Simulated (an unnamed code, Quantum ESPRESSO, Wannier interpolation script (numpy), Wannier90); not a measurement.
# 1 ML V on W(001), 1 substrate layers: anisotropy of the anomalous Hall effect

Aim: see how the Hall vector of 1 ML V on W(001), 1 substrate layers follows the direction of the moments.

Main program and level: unnamed code; PBE, plane waves, spinors with spin–orbit coupling; Wannier interpolation.

Most raw output is cut from this account.

## Step 1: Set-up

The cell holds 2 atoms: 1 W and 1 V. Cell: a = 3.165 Å, b = 3.165 Å, c = 15.529 Å, α = 90.0°, β = 90.0°, γ = 90.0°. pseudomorphic film on a typed substrate lattice, hard-sphere layer spacings, unrelaxed, 14 A of vacuum. Vacuum lies along c.

 

## Step 2: SCF on spinors, the unnamed code

Without spin–orbit coupling the anomalous Hall conductivity of a collinear magnet vanishes, so the run uses two-component states. It also sets the energy scale for the windows of the Wannier step. With the coupling on, the direction of the moments lowers the symmetry and decides which components may be finite. A path through the zone is solved too, as a test for the model.

Starting order: parallel moments, majority spin along (0.00, 0.00, 1.00).

Contents of input.yaml:

```yaml
crystal:
  lattice:
    - [3.16469, 0.0, 0.0]
    - [0.0, 3.16469, 0.0]
    - [0.0, 0.0, 15.529173]
  atoms:
    - { symbol: W, position: [0.0, 0.0, 0.450764], spin: 1.0, spin_axis: [0.0, 0.0, 1.0] }
    - { symbol: V, position: [0.5, 0.5, 0.549236], spin: 1.5, spin_axis: [0.0, 0.0, 1.0] }
kpoints:
  mp_grid: { grid: [7, 7, 1] }
  band_path:
    path: [[0.0, 0.0, 0.0], [0.0, 0.5, 0.0], [0.5, 0.5, 0.0], [0.0, 0.0, 0.0]]
    npoints: 15
scf:
  occupations: { method: fermi_dirac, width: 0.05 }
  n_extra_bands: 27
  max_iter: 120
hamiltonian:
  xc: pbe
  pseudopotentials: { kind: nc_fr }
magnetization:
  noncollinear: true
  spin_orbit: true
basis:
  ecutwfc: 910.0
output:
  write_bands: true
  eigenvalues: true
checkpoint:
  write: ck
```

Launch:

```sh
dft run input.yaml --threads 2 --pin off --max-ram 6144MiB --backend cpu --events-out ev --progress --plain --runs-dir out
```

Wall time 2.7 min (2 threads of Arm Neoverse V2, shared host); peak memory 1.5 GiB; 5.3 min of CPU time.

Numbers from this step:

```
Fermi energy  : 0.8500 eV
magnetization : 0.8890 μB
```

The run ends ferrimagnetic; some typed moments changed sign, turned or fell under 0.15 μB.

The cutoff lies under the one recommended for these potentials, to save time; total energies need not be converged at it.

## Step 3: Overlaps and projections

The dense sums are done on a tight-binding model made from this coarse mesh. The frozen window covers the Fermi energy, where the model has to be best; the outer window reaches high to give the trial orbitals states to project on.

Trial orbitals: W 6s, W 6p, W 5d, V 4s, V 4p and V 3d (36 spinor functions). The windows are counted from the Fermi energy of the run before: outer to 38.0 eV above it, frozen to 3.0 eV.

input.yaml, the sections that differ from step 2:

```yaml
kpoints:
  mp_grid: { grid: [7, 7, 1] }
checkpoint:
  read: ck
  post_process_only: true
output:
  wannier:
    kmesh: [4, 4, 1]
    projections:
      - { species: W, l: s, shell: 6 }
      - { species: W, l: p, shell: 6 }
      - { species: W, l: d, shell: 5 }
      - { species: V, l: s, shell: 4 }
      - { species: V, l: p, shell: 4 }
      - { species: V, l: d, shell: 3 }
    seedname: w
    disentanglement:
      window: [-5.17, 38.85]
      frozen_window: [-5.17, 3.85]
      conv_tol: 1.0e-07
      mix: 1.0
    minimise: true
    conv_tol: 1.0e-05
    max_iter: 1500
    write_tb: true
    ahc: { kmesh: [16, 16, 1], sigma_tolerance_s_per_cm: 10.0 }
# crystal, scf, hamiltonian, magnetization, basis: as in step 2
```

Wall time 8.2 min (2 threads); peak memory 2.8 GiB; 16 min of CPU time.

Numbers from this step:

| Property | Result |
| --- | --- |
| gauge-invariant spread | 33.67 Å² |
| total spread | 39.26 Å² |
| line searches of the spread | 104 |
| subspace iterations | 1673 |
| mean miss of frozen states between mesh points | 0.01245 eV |

## Step 4: Berry-phase sums

Now the model is summed over the zone. Several meshes show the convergence; the finer ones use the symmetry of the state to skip equivalent points.

A script picks the subspace from the projections, lowers the spread by a short descent, and takes spin and orbital operators from the orthonormalised projections. Pairs of states closer than 0.02 eV are damped in the spin and orbital sums (the key broadening serves the optics alone). Meshes are rounded to multiples of the Wannier mesh, and the results are averaged over the point group, which imposes its zeros and equalities. The tops of the windows are set anew from the energies on the Wannier mesh. The cell holds 15.5 Å along the normal, vacuum included. Logs give S/cm of that cell; tables and results give the sheet's conductance, and components with a current or field along the normal have no meaning. The axis is that of the majority spin, which the programs print as a positive magnetization.

Contents of berry.in:

```
seed = w
model = projections
fermi_energy = 0.85005
temperature = 300
threads = 2
electrons = 11
moments = 0.000 -0.000 -0.687  -0.000 0.000 1.589
meshes = 52 52 1  112 112 1  164 164 1
reduce_mesh = true
outer_window = -5.17 38.40
frozen_window = -5.17 3.85
subspace_iterations = 15
spread_steps = 150
start = atomic
broadening = 0.1
plane = -0.5 -0.5 -0.0  1 0 0  0 1 0
plane_points = 61
node_window = 0.2
node_mesh = 14
tight_binding_limit = true
bands_file = bands.tsv
path = 0 0 0  0 0.5 0  0.5 0.5 0  0 0 0
check_window = 1.5
```

Launch:

```sh
python berry.py berry.in
```

It took 22 s on 2 threads; peak memory 0.39 GiB; 34 s of CPU time.

Counting electrons on the dense mesh moves the Fermi energy by -59 meV from the typed one; the mesh and smearing of the self-consistent run and the miss of the model all enter. All sums of the script use the moved value.

The model follows the run's bands within 1.5 eV of the Fermi energy to 31 meV r.m.s. and 158 meV at worst, inside the 50 and 400 meV that were set as limits.

On the meshes from coarse to fine the Hall conductance at 300 K reads 0.018, -0.250 and -0.257 e²/h. The last step changes it by about 3 %.

On the meshes from coarse to fine the spin Hall component z:xy at 300 K reads -0.046, 0.113 and 0.112 (hbar/e) e²/h. The value is small, and the last step changes it by about 8.0e-4.

T = 300 K, mesh [164, 164, 1]. The anomalous Hall conductivity, xy by shift of the Fermi energy, zero at the neutral filling:

```csv
shift of the Fermi energy (eV),"anomalous Hall conductivity, xy (e²/h)"
-1.50,0.201
-1.35,0.303
-1.20,-0.177
-1.05,0.251
-0.95,0.922
-0.80,-1.14
-0.65,-0.974
-0.50,0.937
-0.35,-0.361
-0.20,-0.332
-0.05,-0.033
0.00,-0.257
0.05,0.013
0.20,0.744
0.35,0.942
0.50,1.58
0.65,1.87
0.80,0.229
0.95,0.146
1.05,-0.076
1.20,-0.728
1.35,-0.063
1.50,0.291
```

T = 300 K, mesh [164, 164, 1]. Table of spin Hall conductivity, z:xy by shift of the Fermi energy, zero at the neutral filling:

shift of the Fermi energy (eV), spin Hall conductivity, z:xy ((hbar/e) e²/h) and a bar from the least value:
```
    -1.50       1.38 ############################
    -1.40       1.06 ########################
    -1.35       0.68 ###################
    -1.25       0.23 ##############
    -1.20       0.05 ###########
    -1.10      -0.15 #########
    -1.00       0.15 #############
    -0.95       0.43 ################
    -0.85       0.93 ######################
    -0.75       0.37 ###############
    -0.70       0.05 ###########
    -0.60      -0.13 #########
    -0.55      -0.42 ######
    -0.45      -0.86 
    -0.35      -0.55 ####
    -0.30      -0.30 #######
    -0.20      -0.06 ##########
    -0.10      -0.34 #######
    -0.05      -0.02 ###########
     0.00       0.11 ############
     0.05      -0.16 #########
     0.10      -0.27 #######
     0.20      -0.28 #######
     0.30       0.09 ############
     0.35       0.69 ###################
     0.45       1.53 ##############################
     0.55       1.43 #############################
     0.60       1.26 ###########################
     0.70       1.15 #########################
     0.75       1.20 ##########################
     0.85       0.26 ##############
     0.95      -0.49 #####
     1.00      -0.27 #######
     1.10      -0.14 #########
     1.20      -0.05 ##########
     1.25      -0.06 ##########
     1.35      -0.24 ########
     1.40      -0.29 #######
     1.50       0.17 #############
```

## Step 5: SCF on spinors, the unnamed code

The moments are set along another axis, and the chain is run anew.

Starting order: parallel moments, majority spin along (1.00, 0.00, 0.00).

input.yaml, the sections that differ from step 3:

```yaml
crystal:
  lattice:
    - [3.16469, 0.0, 0.0]
    - [0.0, 3.16469, 0.0]
    - [0.0, 0.0, 15.529173]
  atoms:
    - { symbol: W, position: [0.0, 0.0, 0.450764], spin: 1.0, spin_axis: [1.0, 0.0, 0.0] }
    - { symbol: V, position: [0.5, 0.5, 0.549236], spin: 1.5, spin_axis: [1.0, 0.0, 0.0] }
kpoints:
  mp_grid: { grid: [7, 7, 1] }
  band_path:
    path: [[0.0, 0.0, 0.0], [0.0, 0.5, 0.0], [0.5, 0.5, 0.0], [0.0, 0.0, 0.0]]
    npoints: 15
output:
  write_bands: true
  eigenvalues: true
checkpoint:
  write: ck
# scf, hamiltonian, magnetization, basis: as in step 3
```

Launch:

```sh
dft run input.yaml --threads 2 --pin off --max-ram 6144MiB --backend cpu --events-out ev --progress --plain --runs-dir out
```

The job ended after 4.6 min (2 threads; peak memory 1.6 GiB; 9.1 min of CPU time).

This step gave:

- Fermi energy: 0.8441 eV
- magnetization: 0.8960 μB

The run ends ferrimagnetic; some typed moments changed sign, turned or fell under 0.15 μB.

## Step 6: The Wannier set

The Wannier step is made anew for this run.

Trial orbitals: W 6s, W 6p, W 5d, V 4s, V 4p and V 3d (36 spinor functions). The windows are counted from the Fermi energy of the run before: outer to 38.0 eV above it, frozen to 3.0 eV.

input.yaml, the sections that differ from step 5:

```yaml
kpoints:
  mp_grid: { grid: [7, 7, 1] }
checkpoint:
  read: ck
  post_process_only: true
output:
  wannier:
    kmesh: [4, 4, 1]
    projections:
      - { species: W, l: s, shell: 6 }
      - { species: W, l: p, shell: 6 }
      - { species: W, l: d, shell: 5 }
      - { species: V, l: s, shell: 4 }
      - { species: V, l: p, shell: 4 }
      - { species: V, l: d, shell: 3 }
    seedname: w
    disentanglement: { window: [-5.17, 38.84], frozen_window: [-5.17, 3.84] }
# crystal, scf, hamiltonian, magnetization, basis: as in step 5
```

Wall time 14 min (2 threads); peak memory 3.1 GiB.

The run wrote the overlaps, projections and energies for the next step.

## Step 7: Berry-phase sums

The script again builds its own model from the overlaps and sums it.

Contents of berry.in:

```
seed = w
model = projections
fermi_energy = 0.84412
temperature = 300
threads = 2
electrons = 11
moments = -0.679 -0.000 0.000  1.588 0.000 -0.000
meshes = 52 52 1  112 112 1  164 164 1
reduce_mesh = true
outer_window = -5.17 38.40
frozen_window = -5.17 3.84
subspace_iterations = 15
spread_steps = 150
start = atomic
broadening = 0.05
plane = -0.5 -0.5 -0.0  1 0 0  0 1 0
plane_points = 61
node_window = 0.2
node_mesh = 14
tight_binding_limit = true
bands_file = bands.tsv
path = 0 0 0  0 0.5 0  0.5 0.5 0  0 0 0
check_window = 1.5
```

Launch:

```sh
python berry.py berry.in
```

It took 47 s on 2 threads; peak memory 0.39 GiB.

The model follows the run's bands within 1.5 eV of the Fermi energy to 12 meV r.m.s. and 67 meV at worst, inside the 50 and 400 meV that were set as limits.

The magnetic point group allows no Hall current in the plane, so the Hall and Nernst sums vanish at every filling.

## Step 8: Side by side

```csv
run,"Hall conductance, xy (e²/h)","miss along the path near the Fermi energy, r.m.s. (eV)",core-minutes
"spin along (0.00, 0.00, 1.00)",-0.257,0.0308,23
"spin along (1.00, 0.00, 0.00)",0,0.0120,38
```

## Step 9: Summary of results

```yaml
hall_conductance_xy_spin_along_0p00_0p00_1p00: -0.257 e²/h, in doubt
hall_conductance_xy_spin_along_1p00_0p00_0p00: 0 e²/h
```

What this shows: The sheet's Hall conductance is -0.257 e²/h with the spin along the normal and 0 e²/h with it in the plane, where the symmetry of this direction forbids it at every filling. In doubt for spin along (0.00, 0.00, 1.00): the Hall value (the coarsest mesh lies far off, so two meshes alone agree) and the spin Hall value (the coarsest mesh lies far off, so two meshes alone agree; on a common mesh the model from a second program gives 0.297 against 0.112 for one component). Some of the Wannier steps also ran the program's own minimisation, which adds to their cost and isn't used in the sums. The free energy is lowest for spin along (0.00, 0.00, 1.00), by 3.0 meV a cell; on these meshes that difference is a rough guide at best. Only the intrinsic part is computed; wherever there are carriers, scattering adds side-jump and skew parts of either sign. The typed pattern was not held in full, so the values belong to the state that it reached, which need be neither the lowest nor the measured one. The atoms were not relaxed.

[Logs and program files are shortened in this print: banners, set-up blocks, solver, clock and traceback lines can be left out without a mark of their own.]

[Logs are printed without paths, hosts, clocks, repeated set-up lines and the standing remarks that a program may print on its own settings, such as how far it seeks lower states.]

[Hosts, paths, dates, database ids (printed as entryN), source tags and the programs' standing remarks are cut or masked in the printed files.]

[Where a cell is said to come from a database of computed structures, the database is the Materials Project.]

[Lattice constants of own cells that a recipe calls measured were typed without a cited source.]

[This study's Quantum ESPRESSO runs used version 7.5.]
